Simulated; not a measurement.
# Elastic response of AlAs/InAs superlattice along [001] (512 atoms): runs compared

Aim: relax AlAs/InAs superlattice along [001] (512 atoms), then change its volume and shape to read moduli from the stress.

Computed with an electronic-structure code: Kohn-Sham DFT, PBE, PAW (set soft_2), plane waves.

## Step 1: The cell as built

The cell holds 512 atoms: 160 Al, 256 As and 96 In. Its edges and angles: a = 17.135 Å, b = 17.135 Å, c = 45.181 Å, α = 90.0°, β = 90.0°, γ = 90.0°. It derives from AlAs and InAs. Zinc-blende lattice with in-plane constant 6.058 Å; 5 periods of AlAs and 3 of InAs along [001], 4 x 4 in-plane cells; the two parts stretched along z by 0.8916 and 1.0; not relaxed, displaced by a Gaussian of 0.02 Å. Regions: AlAs, 320 atoms (160 Al and 160 As); InAs, 192 atoms (96 In and 96 As).

What the set-up can't give: The Brillouin zone is sampled at Γ only.

## Step 2: The reference run

The reference is a single point at the end of the relaxation.

Every strained cell starts from the geometry of this run, and its atoms are relaxed with the cell held.

Its input, with most atom lines left out:

```yaml
crystal:
  lattice:
    - [16.75388, 5.0e-05, 0.0]
    - [5.0e-05, 16.75242, -2.0e-05]
    - [1.0e-05, -7.0e-05, 46.78987]
  atoms:
    - { symbol: Al, position: [0.99986, 0.99996, 0.0026] }
    - { symbol: As, position: [0.12486, 0.99991, 0.0321] }
    - { symbol: Al, position: [0.24984, 0.99995, 0.0026] }
    - { symbol: As, position: [0.37486, 0.99994, 0.03209] }
    - { symbol: Al, position: [0.49984, 0.99992, 0.0026] }
    - { symbol: As, position: [0.62485, 0.99989, 0.0321] }
    - { symbol: Al, position: [0.74988, 0.99991, 0.00263] }
    [... atom lines 8 to 512 left out ...]
kpoints:
  mp_grid: { grid: [1, 1, 1] }
hamiltonian:
  xc: pbe
scf:
  occupations: { method: gaussian, width: 0.025 }
output:
  forces: true
  stress: true
  populations: intrinsic
  dos:
    method: { smearing: { sigma: 0.15 } }
    de: 0.1
    projected: { site_lists: { Al: [Al], As: [As], In: [In] } }
  eigenvalues: true
  write_density: true
  write_potential: true
  volumetric_format: npy
```

```
free energy per atom   : -3645.9921 eV/atom
r.m.s. force component : 0.00299 eV/Å
pressure               : 0.02126 GPa
```

Filled and empty levels are parted by 0.248 eV at Γ alone; the mesh holds the band edges only if they fold onto it, so the gap at this level can be narrower or closed, while semilocal functionals tend to narrow gaps against experiment.

## Step 3: The runs

Each row is one run, on 1 × NVIDIA GB200 with 32 threads of Arm Neoverse V2, shared host. The free energy is the program's total, comparable only between runs with the same functional, potentials and atoms.

```
                                 run  atoms    outcome  ionic steps, all passes  free energy (eV)  time  host memory (GiB)  planned on the GPU (GiB)
           Single point at the start    512  converged                        -      -1866735.674  14 s                2.9                        61
              Cell and atoms relaxed    512  converged                        5      -1866747.946  75 s                3.0                         -
Single point at the relaxed geometry    512  converged                        -      -1866747.946  34 s                9.4                        62
                         Volume -3 %    512  converged                        2      -1866745.566  45 s                4.7                        78
                         Volume +3 %    512  converged                        2      -1866745.915  40 s                4.2                        64
                         Volume -6 %    512  converged                        2      -1866737.975  41 s                4.7                        76
                         Volume +6 %    512  converged                        2      -1866740.179  42 s                4.3                        66
                        Volume -10 %    512  converged                        2      -1866718.151  40 s                4.5                        77
            Stretched by 1 % along x    512  converged                        3      -1866747.512  68 s                4.2                         -
           Compressed by 1 % along x    512  converged                        3      -1866747.465  71 s                4.7                         -
                Sheared by 2 % in xy    512  converged                        2      -1866747.534  45 s                4.7                        62
```

In some runs the program notes that the band table was not solved further than the SCF left it and the SCF threshold is loose for the stress. Further notices: dense eigh gpu declined.

## Step 4: Pressure against volume

Atoms are relaxed at each volume, in the scaled cell.

| volume change (%) | volume (Å³/atom) | energy change (meV/atom) | pressure (GPa) | largest move on relaxing (Å) | bonds |
| --- | --- | --- | --- | --- | --- |
| -10 | 23.084 | 58.19 | 7.97 | 0.05 | 1024 |
| -6 | 24.110 | 19.48 | 4.27 | 0.00 | 1024 |
| -3 | 24.880 | 4.65 | 1.97 | 0.00 | 1024 |
| +0 | 25.649 | 0.00 | 0.02 | - | 1024 |
| +3 | 26.419 | 3.97 | -1.63 | 0.00 | 1024 |
| +6 | 27.188 | 15.17 | -2.98 | 0.00 | 1024 |

## Step 5: Uniaxial strain and shear

Stress (GPa, compression positive) less that of the relaxed cell, atoms relaxed:

| strain | xx | yy | zz | xy | energy change (meV/atom) |
| --- | --- | --- | --- | --- | --- |
| stretched by 1 % along x | -1.089 | -0.234 | -0.436 | 0.000 | 0.85 |
| compressed by 1 % along x | 1.146 | 0.254 | 0.456 | 0.000 | 0.94 |
| sheared by 2 % in xy | -0.008 | -0.008 | 0.017 | -0.499 | 0.81 |

## Step 6: Findings

The bulk modulus, from the slope of pressure against ln V over the three points nearest the relaxed volume, is 60.0 GPa; a quadratic over all points gives a pressure derivative of about 4.9. In the Cartesian axes of the cell, finite differences give C11 = 112, C12 = 24.4, C13 = 44.6 and C66 = 25.0 GPa (the shear of 2 % is the engineering strain, εxy = 0.01).

Caveats: Strains are finite and relaxations stop at the force tolerance of the input, which can leave moduli too stiff; they are those of a static cell at zero temperature. Volumes are changed with the cell's shape held, so in an anisotropic solid the modulus lies over the one under free hydrostatic load. The program notes that the SCF threshold of the relaxations is loose for the stress. The host structure and its lattice constant were typed by rule, without a check against the phase diagram.

The DFT runs together took 8.6 min of wall time.

[Logs are printed without paths, hosts, clocks, repeated set-up lines and the standing remarks that a program may print on its own settings, such as how far it seeks lower states.]

[Hosts, paths, dates, database ids (printed as entryN), source tags and the programs' standing remarks are cut or masked in the printed files.]
